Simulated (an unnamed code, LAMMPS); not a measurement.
# Glassy 78SiO2-6Li2O-6CaO-6SrO-3SnO2 (mol %) (92 atoms) in motion, part 3 of 3

How do the atoms of glassy 78SiO2-6Li2O-6CaO-6SrO-3SnO2 (mol %) (92 atoms) move, and what local order do they keep?

unnamed code; Kohn-Sham DFT, PBE, PAW (set soft_2), plane waves.

The cell: 25 Si, 4 Li, 2 Ca, 2 Sr, 1 Sn and 58 O. The quench rate of 10 K/ps far exceeds what a furnace or splat quench reaches. The network of bonds at the start is that of the classical potential that made the cell. Only the Γ point is sampled, in a cell whose shortest periodic width is 11 Å.

So far, density (g/cm³): step 5 (local order late in the run) 2.69.

## 6. Single point at the last frame

The last frame is solved again with fuller output, to read the electronic structure of a thermally displaced geometry.

Input file input.yaml:

```yaml
crystal:
  lattice:
    - [10.78874, 0.0, 0.0]
    - [0.0, 10.78874, 0.0]
    - [0.0, 0.0, 10.78874]
  atoms:
    - { symbol: Si, position: [0.92487, 0.15765, 0.46637] }
    - { symbol: Si, position: [0.70252, 0.2591, 0.27946] }
    - { symbol: Si, position: [0.56108, 0.17146, 0.07731] }
    - { symbol: Si, position: [0.85519, 0.69843, 0.4976] }
    - { symbol: Si, position: [0.2233, 0.91771, 0.56202] }
    - { symbol: Si, position: [0.32062, 0.11645, 0.19747] }
    - { symbol: Si, position: [0.60667, 0.00142, 0.64948] }
    - { symbol: Si, position: [0.44534, 0.84946, 0.21388] }
    - { symbol: Si, position: [0.1772, 0.72947, 0.20288] }
    - { symbol: Si, position: [0.61993, 0.64734, 0.85077] }
    - { symbol: Si, position: [0.07835, 0.12221, 0.02785] }
    - { symbol: Si, position: [0.84561, 0.71998, 0.99273] }
    - { symbol: Si, position: [0.51573, 0.91782, 0.96779] }
    - { symbol: Si, position: [0.6892, 0.49322, 0.63265] }
    - { symbol: Si, position: [0.48653, 0.7972, 0.4925] }
    - { symbol: Si, position: [0.50394, 0.42324, 0.03297] }
    - { symbol: Si, position: [0.31652, 0.30739, 0.61997] }
    - { symbol: Si, position: [0.10616, 0.64793, 0.93841] }
    - { symbol: Si, position: [0.87036, 0.92649, 0.65151] }
    - { symbol: Si, position: [0.35367, 0.59504, 0.61956] }
    - { symbol: Si, position: [0.12742, 0.67553, 0.469] }
    - { symbol: Si, position: [0.91071, 0.30624, 0.71992] }
    - { symbol: Si, position: [0.10767, 0.92337, 0.83501] }
    - { symbol: Si, position: [0.19281, 0.17757, 0.42272] }
    - { symbol: Si, position: [0.57291, 0.24355, 0.51354] }
    - { symbol: Li, position: [0.32859, 0.07048, 0.80513] }
    - { symbol: Li, position: [0.0465, 0.53387, 0.67225] }
    - { symbol: Li, position: [0.36943, 0.82501, 0.796] }
    - { symbol: Li, position: [0.23883, 0.89433, 0.02068] }
    - { symbol: Ca, position: [0.66667, 0.57942, 0.27319] }
    - { symbol: Ca, position: [0.80378, 0.06831, 0.91816] }
    - { symbol: Sr, position: [0.80389, 0.42065, 0.9716] }
    - { symbol: Sr, position: [0.8872, 0.92258, 0.248] }
    - { symbol: Sn, position: [0.2102, 0.36673, 0.87702] }
    - { symbol: O, position: [0.76323, 0.6783, 0.87076] }
    - { symbol: O, position: [0.11057, 0.27161, 0.99424] }
    - { symbol: O, position: [0.80645, 0.16556, 0.36101] }
    - { symbol: O, position: [0.79438, 0.41626, 0.72054] }
    - { symbol: O, position: [0.54172, 0.78693, 0.88138] }
    - { symbol: O, position: [0.21685, 0.06579, 0.51103] }
    - { symbol: O, position: [0.41112, 0.19043, 0.09447] }
    - { symbol: O, position: [0.21275, 0.29657, 0.51592] }
    - { symbol: O, position: [0.12907, 0.0415, 0.91646] }
    - { symbol: O, position: [0.43307, 0.2246, 0.56355] }
    - { symbol: O, position: [0.18047, 0.64161, 0.33322] }
    - { symbol: O, position: [0.3556, 0.6856, 0.73305] }
    - { symbol: O, position: [0.18683, 0.09095, 0.14263] }
    - { symbol: O, position: [0.75364, 0.39281, 0.24593] }
    - { symbol: O, position: [0.13588, 0.80029, 0.90422] }
    - { symbol: O, position: [0.81211, 0.74406, 0.35351] }
    - { symbol: O, position: [0.59685, 0.30089, 0.99671] }
    - { symbol: O, position: [0.04522, 0.1771, 0.39123] }
    - { symbol: O, position: [0.59019, 0.53053, 0.95076] }
    - { symbol: O, position: [0.60613, 0.57959, 0.72204] }
    - { symbol: O, position: [0.87507, 0.22417, 0.83288] }
    - { symbol: O, position: [0.75107, 0.99511, 0.72212] }
    - { symbol: O, position: [0.32457, 0.76873, 0.17414] }
    - { symbol: O, position: [0.90867, 0.01351, 0.53302] }
    - { symbol: O, position: [0.51442, 0.45441, 0.16884] }
    - { symbol: O, position: [0.20422, 0.58851, 0.55409] }
    - { symbol: O, position: [0.21665, 0.9328, 0.71763] }
    - { symbol: O, position: [0.18031, 0.54423, 0.86632] }
    - { symbol: O, position: [0.52814, 0.81219, 0.34455] }
    - { symbol: O, position: [0.36092, 0.40155, 0.99363] }
    - { symbol: O, position: [0.36479, 0.87622, 0.54243] }
    - { symbol: O, position: [0.60037, 0.04203, 0.98939] }
    - { symbol: O, position: [0.85235, 0.85967, 0.03489] }
    - { symbol: O, position: [0.98345, 0.62092, 0.5148] }
    - { symbol: O, position: [0.65981, 0.14584, 0.18404] }
    - { symbol: O, position: [0.84015, 0.78545, 0.61028] }
    - { symbol: O, position: [0.41153, 0.99462, 0.23833] }
    - { symbol: O, position: [0.14878, 0.62861, 0.08878] }
    - { symbol: O, position: [0.78993, 0.63144, 0.10027] }
    - { symbol: O, position: [0.57359, 0.25192, 0.3664] }
    - { symbol: O, position: [0.04695, 0.37479, 0.72661] }
    - { symbol: O, position: [0.4616, 0.63644, 0.50521] }
    - { symbol: O, position: [0.96382, 0.63405, 0.9454] }
    - { symbol: O, position: [0.61024, 0.38962, 0.56818] }
    [... 8 atom lines left out ...]
    - { symbol: O, position: [0.37601, 0.44206, 0.63556] }
    - { symbol: O, position: [0.26806, 0.24921, 0.75294] }
    - { symbol: O, position: [0.13114, 0.83093, 0.48666] }
    - { symbol: O, position: [0.91305, 0.25811, 0.5798] }
    - { symbol: O, position: [0.09103, 0.84233, 0.18463] }
    - { symbol: O, position: [0.59445, 0.86994, 0.56256] }
kpoints:
  mp_grid: { grid: [1, 1, 1] }
hamiltonian:
  xc: pbe
scf:
  occupations: { method: gaussian, width: 0.05 }
output:
  forces: true
  stress: true
  populations: true
  dos:
    method: { smearing: { sigma: 0.1 } }
    de: 0.1
    projected: { site_lists: { Ca: [Ca], Li: [Li], O: [O], Si: [Si], Sn: [Sn] } }
  eigenvalues: true
  write_density: true
  write_potential: true
  volumetric_format: npy
```

Launch:

```sh
dft run input.yaml --threads 4 --pin off --max-ram 8192MiB --backend cpu --events-out ev --progress --plain --runs-dir out
```

Numbers of over 12 decimals in the logs are rounded to 6 here.

What it wrote:

```text
[...]
Crystal: 92 atoms, lattice volume = 1255.776 Å³
Basis set: ecut = 420 eV, 24573 PW (Γ), exchange–correlation on 150×150×150 points (8 copies of the dense FFT grid, shifted against one another)
Bands: 349, of which v1, the nominal top of the filled ones, is band 257 counted from 1 (256 counted from 0)
Symmetry: 1 space group operations
[...]
k-points: 1
[...]
SCF iter   1: F=—  HF=-66462.435867 eV  |F-HF|=—  |Δ(HF+E_count)|=         —  Δρ=2.58e-3  dr2=1.26e-1  ethr=1.77e-3  ⟨swp⟩=6.0  Hψ=1659  notcnv=0  defer=83
[...]
SCF iter   9: F=-66462.418744 eV  HF=-66462.418744 eV  |F-HF|=2.66e-8  |Δ(HF+E_count)|=   1.04e-7  Δρ=2.59e-6  dr2=8.13e-8  ethr=1.95e-11  ⟨swp⟩=20.0  Hψ=3617  notcnv=0
SCF 1 converged in 9 iterations: F = -66462.418744 eV  dr2 = 8.13e-8
[...]
WARN: The input density's exchange-correlation potential varies sharply where the density is thin. Do not read a vacuum level from v_tot or v_xc, or from such a field of the output density. On a cell that repeats whose density bears no net charge and no dipole along the vacuum's axis use v_es (v_loc + v_h of the components); [...]
SCF converged after 9 iterations
Free energy (F): -66462.418744 eV
[...]
Internal energy: -66462.418744 eV  (E = F + TS)
E sigma→0 (E₀):  -66462.418744 eV
Fermi energy:    5.542104 eV
[...]
--- Forces (eV/Å), atoms counted from 1 ---
  atom   1  Si    -5.16232570    -0.03720324     1.52725863
  atom   2  Si     0.85548900    -0.66248839     2.53951113
  atom   3  Si    -0.77268009     0.07505779    -2.29294941
  atom   4  Si    -3.88673162    -3.13038896    -5.29479240
  atom   5  Si     1.93979175     3.34379442     0.60976717
  atom   6  Si     2.04562179    -0.29459245     0.03788805
  atom   7  Si     2.51828913    -0.61727248    -2.77167501
  atom   8  Si     0.04499652     0.18288796     2.13282490
  atom   9  Si     0.80845509    -2.81026358    -0.92749903
  atom  10  Si    -1.93449173     1.19314115     3.41640022
  atom  11  Si     2.83391993     4.87213241     3.07984363
  atom  12  Si    -2.09489710    -1.87070030     2.58552204
  atom  13  Si    -1.12333012    -3.58863159     0.65587430
  atom  14  Si     1.91733909    -0.05130005     0.14816326
[...]
atom  91  O     -1.01085544     1.62835374     0.67213554
  atom  92  O      1.42489881     0.77880275     1.26876913
  max |Σ_I F_I| component: 6.14e-5 eV/Å
--- Stress (GPa, compression-positive) ---
        3.505952      -0.186310      -0.698518
       -0.186309      -1.309881       1.568310
       -0.698518       1.568310       3.380425
  P = ⅓ Tr σ = 1.8588 GPa (18.588 kbar)
--- Band table (eV) ---
[...]
--- Löwdin populations: 92 sites ---
  site symbol       q [e]
     0     Si      2.2635
     1     Si      2.3477
     2     Si      2.3024
[...]
91      O      6.7892
  spilling = 0.013097 (of n_electrons = 514.000000)
```

Run time: 19 s. Hardware: 4 threads of Arm Neoverse V2, shared host; peak memory 1.6 GiB; 73 s of CPU time.

The program notes that the exchange-correlation potential is rough where the density is thin.

The run gave:

| Item | Value |
| --- | --- |
| free energy | -66462.4187 eV |
| free energy per atom | -722.4176 eV/atom |
| SCF cycles | 9 |
| pressure | 1.859 GPa |
| r.m.s. force component | 1.549 eV/Å |
| longest force | 7.276 eV/Å |
| Fermi energy | 5.542 eV |
| gap (highest filled to lowest empty level) | 2.483 eV |
| spilling of the projection | 0.0131 |

Length of the force by element:

| element | coordination | atoms | mean length of the force (eV/Å) | spread | least | most |
| --- | --- | --- | --- | --- | --- | --- |
| Ca | all | 2 | 1.37 | 0.469 | 0.905 | 1.84 |
| Li | all | 4 | 1.33 | 0.967 | 0.536 | 2.98 |
| O | all | 58 | 2.02 | 0.981 | 0.491 | 4.92 |
| Si | all | 25 | 3.41 | 1.54 | 1.50 | 7.28 |
| Sn | all | 1 | 1.68 | 0 | 1.68 | 1.68 |
| Sr | all | 2 | 1.01 | 0.238 | 0.771 | 1.25 |

Löwdin charges by element (they lack the spilled electrons, 0.073 e an atom on average):

| element | coordination | atoms | mean charge (e) | spread | least | most |
| --- | --- | --- | --- | --- | --- | --- |
| Ca | all | 2 | 1.77 | 0.0017 | 1.77 | 1.77 |
| Li | all | 4 | 0.806 | 0.0123 | 0.794 | 0.819 |
| O | all | 58 | -0.829 | 0.0753 | -1.03 | -0.734 |
| Si | all | 25 | 1.71 | 0.0472 | 1.62 | 1.81 |
| Sn | all | 1 | 1.79 | 0 | 1.79 | 1.79 |
| Sr | all | 2 | 1.81 | 0.0094 | 1.80 | 1.82 |

States in the cell by windows of 1 eV, zero at the Fermi level; the larger projections on atomic orbitals stand beside the total:

| from (eV) | to (eV) | total | O p | Si p | O s |
| --- | --- | --- | --- | --- | --- |
| -18 | -17 | 8.0 | 0.1 | 0.4 | 2.5 |
| -17 | -16 | 8.0 | 0.2 | 0.2 | 1.2 |
| -16 | -13 | 0.0 | 0.0 | 0.0 | 0.0 |
| -13 | -12 | 2.9 | 1.9 | 0.1 | 0.1 |
| -12 | -11 | 10.9 | 7.3 | 0.6 | 0.4 |
| -11 | -10 | 13.6 | 9.3 | 1.2 | 0.6 |
| -10 | -9 | 16.9 | 12.0 | 2.2 | 0.6 |
| -9 | -8 | 23.1 | 17.3 | 4.1 | 0.5 |
| -8 | -7 | 32.6 | 25.5 | 4.9 | 1.0 |
| -7 | -6 | 34.5 | 28.5 | 3.0 | 1.4 |
| -6 | -5 | 55.4 | 48.5 | 3.1 | 1.8 |
| -5 | -4 | 61.4 | 56.5 | 1.9 | 1.1 |
| -4 | -3 | 54.8 | 51.5 | 1.3 | 0.6 |
| -3 | -2 | 33.3 | 31.5 | 0.8 | 0.2 |
| -2 | -1 | 8.5 | 8.0 | 0.2 | 0.1 |
| -1 | 1 | 0.0 | 0.0 | 0.0 | 0.0 |
| 1 | 2 | 2.0 | 0.4 | 0.1 | 0.4 |
| 2 | 3 | 3.9 | 0.6 | 0.6 | 0.6 |
| 3 | 4 | 13.8 | 1.8 | 3.2 | 1.6 |
| 4 | 5 | 29.2 | 2.9 | 7.6 | 2.5 |

Between -26 and -18 eV lie 134 more states.

Not all projections were asked for or kept, so they needn't add up to the total.

The levels nearest the highest filled one (over half full), pooled over k-points and spins:

| level less the highest filled one (eV) | occupation |
| --- | --- |
| -1.01 | 2 |
| -0.832 | 2 |
| -0.348 | 2 |
| -0.301 | 2 |
| -0.0923 | 2 |
| 0 | 2 |
| 2.48 | 0 |
| 3.37 | 0 |
| 4.09 | 0 |
| 4.40 | 0 |
| 4.58 | 0 |
| 4.83 | 0 |

Electrostatic potential energy in the bc plane at fractional x = 0.223, with atoms of Si and Li and Sn and O within 0.2 Å of it. With pseudopotentials it is smooth inside the atoms' cores, unlike the true potential.

Ten even steps from '_' (-39 eV) to '@' (11 eV), each cell a mean:
```
@@@@@@@@@@@@@@@@%%##******%%%%@@@@@@@@%%%%%%@@@@%%##**++##%%
@@@@@@@@@@@@@@%%##++####**++%%%%%%%%%%%%%%%%@@@@%%%%%%%%%%%%
%%%%@@@@@@@@@@%%****@@@@%%++##++--++%%%%%%@@@@@@@@%%%%%%%%%%
%%%%%%@@@@@@@@%%**++@@@@##++##++--++%%@@@@@@@@@@@@%%%%%%%%%%
%%%%%%@@@@@@%%##****++++++**%%%%%%@@@@@@@@@@@@@@@@@@%%%%##%%
%%@@@@@@@@@@**::--########%%@@@@@@@@@@@@@@@@@@@@@@@@##--::++
%%@@@@@@@@@@##++++%%%%%%%%@@@@@@@@@@@@@@@@@@@@@@@@@@++____..
%%@@@@@@@@@@@@%%%%%%%%%%@@@@@@@@@@@@@@@@@@@@@@@@@@%%**::..==
%%@@@@@@@@@@@@%%######%%@@@@@@@@@@%%%%@@@@@@@@@@%%##++====**
##%%%%@@@@@@@@%%##**##%%@@@@@@@@**::--**@@@@@@%%%%++..____::
++--::++%%@@%%**::..++%%@@@@@@@@--____==%%%%%%%%%%==______..
==____..**####==____--%%@@@@@@@@**----**##%%%%%%%%**--__..==
##--..----..::++----##@@@@@@@@@@@@@@%%######%%%%%%%%##**####
@@%%##++______==##%%@@@@@@@@@@@@@@@@%%%%##%%%%%%@@@@@@%%%%@@
@@@@%%**::__..++%%@@@@@@@@@@@@@@@@@@%%####%%@@@@@@@@@@@@@@@@
@@@@%%##**++**##%%@@@@@@@@@@@@@@@@@@++::==%%@@@@@@@@@@@@@@@@
@@@@%%%%%%%%%%%%@@@@@@@@@@@@@@@@@@@@**--++##%%%%%%@@@@@@@@@@
@@@@%%%%%%%%@@@@@@@@@@@@@@@@@@@@@@@@@@%%**++==**%%@@@@@@@@@@
@@%%%%####%%@@@@@@@@@@@@@@@@@@@@@@@@@@##==____--##%%@@@@@@@@
@@##----**%%@@@@@@@@@@@@@@@@@@@@@@@@@@%%++..__--##%%@@@@@@@@
@@**....++%%@@@@@@@@@@@@@@@@@@@@@@@@@@%%##****##%%%%@@@@@@@@
@@%%**++%%@@@@@@@@@@@@@@@@@@@@@@@@@@@@@@@@%%%%%%%%%%%%##%%@@
@@@@@@@@@@@@@@@@@@@@@@@@@@@@@@@@@@@@@@@@@@@@@@@@%%**====**%%
@@@@@@@@@@@@@@@@@@@@%%%%%%@@@@@@@@@@@@@@@@@@@@@@%%**::::++%%
```
Columns run along b (10.8 Å; values clipped at the 3rd and 97th percentile), rows up along c (10.8 Å). Atoms in or near the plane, at fractional coordinates: Si at (0.92, 0.56), Li at (0.89, 0.02), Sn at (0.37, 0.88), O at (0.07, 0.51), O at (0.30, 0.52), O at (0.93, 0.72).

Valence density in the bc plane at fractional x = 0.223, with atoms of Si and Li and Sn and O within 0.2 Å of it. It is the smooth field of the valence electrons, not physical close to the nuclei.

Values in units of 1e0 e/Å³, 13 rows by 16 columns, each cell a mean:
```
0.2 0.1 0.0 0.1 0.2 1.2 1.3 0.2 0.3 0.3 0.1 0.1 0.2 0.2 0.4 0.1
0.2 0.1 0.0 0.1 0.5 6.9 7.2 0.9 2.1 1.4 0.2 0.1 0.2 0.2 0.1 0.1
0.1 0.0 0.1 0.8 1.3 1.2 1.1 0.3 0.6 0.4 0.1 0.0 0.1 0.1 0.6 0.7
0.4 0.0 0.1 1.0 1.5 0.3 0.1 0.0 0.0 0.1 0.1 0.0 0.0 0.3 3.6 4.4
0.2 0.1 0.0 0.1 0.3 0.2 0.1 0.0 0.2 0.5 0.2 0.1 0.0 0.2 1.1 1.2
1.4 2.0 0.3 0.3 2.2 1.7 0.2 0.1 1.1 4.6 1.5 0.1 0.1 0.3 0.2 0.3
2.8 4.6 0.9 0.7 3.9 2.8 0.2 0.0 0.4 1.5 0.7 0.2 0.2 0.4 0.3 0.4
0.3 0.5 0.3 0.4 0.4 0.2 0.0 0.0 0.0 0.2 0.5 0.2 0.1 0.1 0.1 0.1
0.0 0.1 0.6 0.9 0.3 0.0 0.0 0.0 0.1 0.8 2.5 0.6 0.1 0.0 0.0 0.0
0.1 0.2 0.3 0.3 0.1 0.0 0.0 0.0 0.0 0.2 0.7 0.4 0.2 0.1 0.0 0.0
0.5 2.1 0.9 0.1 0.0 0.0 0.0 0.0 0.0 0.1 0.2 0.3 0.4 0.2 0.1 0.0
0.5 2.2 0.9 0.1 0.0 0.0 0.0 0.0 0.0 0.3 0.5 0.3 0.2 0.1 0.1 0.1
0.1 0.2 0.1 0.1 0.1 0.1 0.1 0.0 0.0 0.2 0.3 0.1 0.0 0.5 3.6 0.3
```
Columns run along b (10.8 Å), rows up along c (10.8 Å). Atoms in or near the plane, at fractional coordinates: Si at (0.92, 0.56), Li at (0.89, 0.02), Sn at (0.37, 0.88), O at (0.07, 0.51), O at (0.30, 0.52), O at (0.93, 0.72).

Mean Löwdin charges: Ca +1.77, Li +0.81, O -0.83, Si +1.71, Sn +1.79, Sr +1.81 e (they miss 1.3 % of the electrons, so they add up to more than the cell's charge).

A closer look about O73, whose charge lies farthest from its element's mean: 10 atoms, nearest first, numbered in the order of the input, with positions taken from that point.

| atom | x | y | z | distance (Å) | bonds | Löwdin charge (e) | Fx | Fy | Fz (eV/Å) |
| --- | --- | --- | --- | --- | --- | --- | --- | --- | --- |
| O73 | 0.00 | 0.00 | 0.00 | 0.00 | 3 | -1.03 | -0.09 | -0.40 | 0.27 |
| Si12 | 0.60 | 0.96 | -1.16 | 1.62 | 4 | 1.62 | -2.09 | -1.87 | 2.59 |
| Ca30 | -1.33 | -0.56 | 1.87 | 2.36 | 4 | 1.77 | 0.29 | -0.01 | -0.86 |
| O77 | 1.88 | 0.03 | -1.67 | 2.51 | 3 | -0.81 | -1.14 | -0.25 | -1.45 |
| O35 | -0.29 | 0.51 | -2.48 | 2.54 | 3 | -0.82 | 0.18 | 0.84 | -1.31 |
| O67 | 0.67 | 2.46 | -0.71 | 2.65 | 3 | -0.98 | 0.38 | 1.53 | -1.31 |
| Sr32 | 0.15 | -2.27 | -1.39 | 2.67 | 8 | 1.82 | 0.11 | 0.69 | 1.03 |
| O53 | -2.15 | -1.09 | -1.61 | 2.90 | 3 | -0.84 | -0.55 | 0.47 | -0.74 |
| O50 | 0.24 | 1.22 | 2.73 | 3.00 | 3 | -0.98 | 1.50 | -0.50 | 3.16 |
| O48 | -0.39 | -2.57 | 1.57 | 3.04 | 3 | -0.93 | 0.24 | -1.19 | -0.41 |

The column of bonds counts only the pairs O-Si within 2.16 Å, O-Li within 2.58 Å, O-Ca within 2.83 Å, O-Sr within 3.05 Å, O-Sn within 2.73 Å; other neighbours, such as metal atoms beside each other in a compound, aren't counted, and periodic images can show an atom twice.

## 7. What came out

| Quantity | Value |
| --- | --- |
| mean temperature, second half | 924 K |
| temperature swing, second half | 39.19 K |
| slope of the conserved energy against time, by least squares | 0.1913 meV/atom/ps |
| free energy per atom | -722.4176 eV/atom |
| pressure | 1.859 GPa |
| r.m.s. force component | 1.549 eV/Å |
| gap (highest filled to lowest empty level) | 2.483 eV |
| wall time of the 3 DFT runs | 34 min |

What this shows: Over the second half of 314 fs the temperature averages 924 K with swings of 39 K r.m.s. The conserved energy stays within 0.18 meV/atom, peak to peak. The run spans 0.31 ps, too short for its means to be equilibrium values. Counting bonds to Si alone, not to Sn, 72 % of the oxygens join two of these atoms and 28 % one. The highest filled and lowest empty levels differ by 2.48 eV (at Γ alone); a semilocal functional tends to put such gaps too low. In a disordered cell it changes from sample to sample, and tail or defect levels can set it.

What to keep in mind: The stress is far from hydrostatic: its diagonal is 3.5, -1.3, 3.4 GPa, compression counted positive. The pressure of 1.9 GPa is that of one thermal frame at a volume set beforehand, without the kinetic term.

[Logs are printed without paths, hosts, clocks, repeated set-up lines and the standing remarks that a program may print on its own settings, such as how far it seeks lower states.]

[Hosts, paths, dates, database ids (printed as entryN), source tags and the programs' standing remarks are cut or masked in the printed files.]
